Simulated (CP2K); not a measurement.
# Core excitations of 2-aminothiophene, part 2 of 2

Where do the core excitations of 2-aminothiophene lie (S L₂,₃ edge), and which settings decide that?

CP2K 2026.2; core excitations of 2-aminothiophene by linear-response TDDFT with core-valence separation.

So far. Step 2 (Geometry): The optimisation converged. Bond lengths (Å): N1–C2 1.400, C2–C3 1.381, C2–S6 1.738, C3–C4 1.426, C4–C5 1.372, C5–S6 1.731, N–H 1.017, C–H 1.085 to 1.089. Step 4 (GW2X correction, S L₂,₃ edge): The lowest line over the strength cut lies at 167.24 eV, against 164.23 eV (PBEh(45%), aug-cc-pVDZ).

### 5. Another functional, S L₂,₃ edge

Level of this step: core excitations by linear-response TDDFT with core-valence separation, all-electron GAPW, PBEh(60%), spin-orbit coupling (CP2K).

Changed: functional from PBEh(45%) to PBEh(60%).

run.inp reads:

```
&GLOBAL
  PROJECT mol
  RUN_TYPE ENERGY
  PRINT_LEVEL LOW
  PREFERRED_DIAG_LIBRARY SCALAPACK
&END GLOBAL
&FORCE_EVAL
  &DFT
    BASIS_SET_FILE_NAME EMSL_BASIS_SETS
    POTENTIAL_FILE_NAME POTENTIAL
    AUTO_BASIS RI_XAS MEDIUM
    CHARGE 0
    &MGRID
      CUTOFF 300
      REL_CUTOFF 50
      NGRIDS 5
    &END MGRID
    &QS
      METHOD GAPW
    &END QS
    &POISSON
      PERIODIC NONE
      PSOLVER WAVELET
    &END POISSON
    &SCF
      SCF_GUESS ATOMIC
      EPS_SCF 1.0E-07
      MAX_SCF 60
    &END SCF
    &RELATIVISTIC
      METHOD ZORA
      ZORA_TYPE MP
      TRANSFORMATION ATOM
    &END RELATIVISTIC
    &XC
      &XC_FUNCTIONAL
        &HYB_GGA_XC_PBEH
          _BETA 0.60
        &END HYB_GGA_XC_PBEH
      &END XC_FUNCTIONAL
      &HF
        FRACTION 0.6
        &MEMORY
          MAX_MEMORY 4800
        &END MEMORY
      &END HF
    &END XC
    &XAS_TDP
      &DONOR_STATES
        DEFINE_EXCITED BY_INDEX
        ATOM_LIST 6
        STATE_TYPES 2p
        N_SEARCH 10
        LOCALIZE
      &END DONOR_STATES
      TAMM_DANCOFF T
      N_EXCITED 16
      EXCITATIONS RCS_SINGLET
      EXCITATIONS RCS_TRIPLET
      SOC
      GRID S 150 200
      &KERNEL
        RI_REGION 3
        &XC_FUNCTIONAL
          &HYB_GGA_XC_PBEH
            _BETA 0.60
          &END HYB_GGA_XC_PBEH
        &END XC_FUNCTIONAL
        &EXACT_EXCHANGE
          FRACTION 0.6
        &END EXACT_EXCHANGE
      &END KERNEL
    &END XAS_TDP
    &LOCALIZE
    &END LOCALIZE
  &END DFT
  &SUBSYS
    &CELL
      ABC 14 14 14
      PERIODIC NONE
    &END CELL
    &TOPOLOGY
      &CENTER_COORDINATES
      &END CENTER_COORDINATES
    &END TOPOLOGY
    &COORD
      N     2.139198    0.160094   -0.228646
      C     0.753097    0.162851   -0.029882
      C    -0.173539   -0.783719   -0.419942
      C    -1.512811   -0.389740   -0.130044
      C    -1.598709    0.838133    0.476559
      S    -0.030513    1.541119    0.681982
      H     2.505031   -0.764677   -0.442168
      H     2.677157    0.590482    0.519706
      H     0.101449   -1.724874   -0.893034
      H    -2.383206   -1.003779   -0.353595
      H    -2.477154    1.374113    0.819064
    &END COORD
    &KIND N
      BASIS_SET aug-cc-pVDZ
      POTENTIAL ALL
    &END KIND
    &KIND C
      BASIS_SET aug-cc-pVDZ
      POTENTIAL ALL
    &END KIND
    &KIND S
      BASIS_SET aug-cc-pVDZ
      POTENTIAL ALL
    &END KIND
    &KIND H
      BASIS_SET aug-cc-pVDZ
      POTENTIAL ALL
    &END KIND
  &END SUBSYS
&END FORCE_EVAL
```

Started as:

```
OMP_NUM_THREADS=2 cp2k.psmp -i run.inp -o run.out
```

Numbers of over 12 decimals in the logs are rounded to 6 here.

What it wrote:

```text
 [... SCF ...]
 Total energy:                                              -609.744355
 [...]
  # Start of calculations for donor state of type 2p for atom   6 of kind S
    The following localized MO(s) have been associated with the donor state(s)
    based on the overlap with the components of a minimal STO basis:
                                             Spin   MO index     overlap(sum)
                                                1          8          1.60379
[...]
1        10      1.000
    Calculations done:
    First singlet XAS excitation energy (eV):                167.435538
    First triplet XAS excitation energy (eV):                167.075593
    First SOC XAS excitation energy (eV):                    166.759307
  !===========================================================================!
  !     End of TDDFPT driven X-rays absorption spectroscopy calculations      !
  !===========================================================================!
 ENERGY| Total FORCE_EVAL ( QS ) energy [hartree]           -609.744355
```

Elapsed: 99 s, on 2 threads of Arm Neoverse V1, shared host; peak memory 2.2 GiB.

The lowest line over the strength cut lies at 166.99 eV, against 164.23 eV (PBEh(45%), aug-cc-pVDZ).

### 6. Another basis, S L₂,₃ edge

Changed: basis from aug-cc-pVDZ to 6-31G*.

run.inp reads:

```
&GLOBAL
  PROJECT mol
  RUN_TYPE ENERGY
  PRINT_LEVEL LOW
  PREFERRED_DIAG_LIBRARY SCALAPACK
&END GLOBAL
&FORCE_EVAL
  &DFT
    BASIS_SET_FILE_NAME EMSL_BASIS_SETS
    POTENTIAL_FILE_NAME POTENTIAL
    AUTO_BASIS RI_XAS MEDIUM
    CHARGE 0
    &MGRID
      CUTOFF 300
      REL_CUTOFF 50
      NGRIDS 5
    &END MGRID
    &QS
      METHOD GAPW
    &END QS
    &POISSON
      PERIODIC NONE
      PSOLVER WAVELET
    &END POISSON
    &SCF
      SCF_GUESS ATOMIC
      EPS_SCF 1.0E-07
      MAX_SCF 60
    &END SCF
    &RELATIVISTIC
      METHOD ZORA
      ZORA_TYPE MP
      TRANSFORMATION ATOM
    &END RELATIVISTIC
    &XC
      &XC_FUNCTIONAL
        &HYB_GGA_XC_PBEH
          _BETA 0.45
        &END HYB_GGA_XC_PBEH
      &END XC_FUNCTIONAL
      &HF
        FRACTION 0.45
        &MEMORY
          MAX_MEMORY 4800
        &END MEMORY
      &END HF
    &END XC
    &XAS_TDP
      &DONOR_STATES
        DEFINE_EXCITED BY_INDEX
        ATOM_LIST 6
        STATE_TYPES 2p
        N_SEARCH 10
        LOCALIZE
      &END DONOR_STATES
      TAMM_DANCOFF T
      N_EXCITED 16
      EXCITATIONS RCS_SINGLET
      EXCITATIONS RCS_TRIPLET
      SOC
      GRID S 150 200
      &KERNEL
        RI_REGION 3
        &XC_FUNCTIONAL
          &HYB_GGA_XC_PBEH
            _BETA 0.45
          &END HYB_GGA_XC_PBEH
        &END XC_FUNCTIONAL
        &EXACT_EXCHANGE
          FRACTION 0.45
        &END EXACT_EXCHANGE
      &END KERNEL
    &END XAS_TDP
    &LOCALIZE
    &END LOCALIZE
  &END DFT
  &SUBSYS
    &CELL
      ABC 14 14 14
      PERIODIC NONE
    &END CELL
    &TOPOLOGY
      &CENTER_COORDINATES
      &END CENTER_COORDINATES
    &END TOPOLOGY
    &COORD
      N     2.139198    0.160094   -0.228646
      C     0.753097    0.162851   -0.029882
      C    -0.173539   -0.783719   -0.419942
      C    -1.512811   -0.389740   -0.130044
      C    -1.598709    0.838133    0.476559
      S    -0.030513    1.541119    0.681982
      H     2.505031   -0.764677   -0.442168
      H     2.677157    0.590482    0.519706
      H     0.101449   -1.724874   -0.893034
      H    -2.383206   -1.003779   -0.353595
      H    -2.477154    1.374113    0.819064
    &END COORD
    &KIND N
      BASIS_SET 6-31G*
      POTENTIAL ALL
    &END KIND
    &KIND C
      BASIS_SET 6-31G*
      POTENTIAL ALL
    &END KIND
    &KIND S
      BASIS_SET 6-31G*
      POTENTIAL ALL
    &END KIND
    &KIND H
      BASIS_SET 6-31G*
      POTENTIAL ALL
    &END KIND
  &END SUBSYS
&END FORCE_EVAL
```

What it wrote:

```text
 [... SCF ...]
 Total energy:                                              -609.654422
 [...]
  # Start of calculations for donor state of type 2p for atom   6 of kind S
    The following localized MO(s) have been associated with the donor state(s)
    based on the overlap with the components of a minimal STO basis:
                                             Spin   MO index     overlap(sum)
                                                1          8          1.60414
[...]
1        10      1.000
    Calculations done:
    First singlet XAS excitation energy (eV):                164.172950
    First triplet XAS excitation energy (eV):                163.953780
    First SOC XAS excitation energy (eV):                    163.606013
  !===========================================================================!
  !     End of TDDFPT driven X-rays absorption spectroscopy calculations      !
  !===========================================================================!
 ENERGY| Total FORCE_EVAL ( QS ) energy [hartree]           -609.654422
```

Elapsed: 49 s, on 2 threads; peak memory 1.5 GiB.

The lowest line over the strength cut lies at 163.78 eV, against 164.23 eV (PBEh(45%), aug-cc-pVDZ).

| atom | energy (eV) | states | strength, one atom |
| --- | --- | --- | --- |
| S6 (bonded to 2 C) | 163.78 | 1 | 0.0031 |
|  | 164.00 | 1 | 0.0018 |
|  | 164.68 | 2 | 0.0006 |
|  | 164.75 | 1 | 0.0003 |

### 7. The S L₂,₃ edge level by level

| level | exact exchange (%) | S6 (eV) |
| --- | --- | --- |
| PBEh(45%) | 45 | 164.3 |
| PBEh(60%) | 60 | 167.1 |
| PBEh(45%) + GW2X | 45 | 167.3 |

First maxima of the broadened partial spectra.

### 8. Summary of results

```
S L₂,₃ edge, leading lines, PBEh(45%) + GW2X : S6 167.24 eV
```

Lines are vertical, at one geometry, with no vibrational structure. GW2X ionisation energies and lines can be off by 1 to 2 eV either way, and a good line position may hide errors that cancel. Rydberg lines, and the discretised continuum above threshold, depend on the basis and the box.

[Banner, clock and machine lines of the logs are left out without a mark of their own.]

[Logs are printed without paths, hosts, clocks, repeated set-up lines and the standing remarks that a program may print on its own settings, such as how far it seeks lower states.]

[Hosts, paths, dates, database ids (printed as entryN), source tags and the programs' standing remarks are cut or masked in the printed files.]
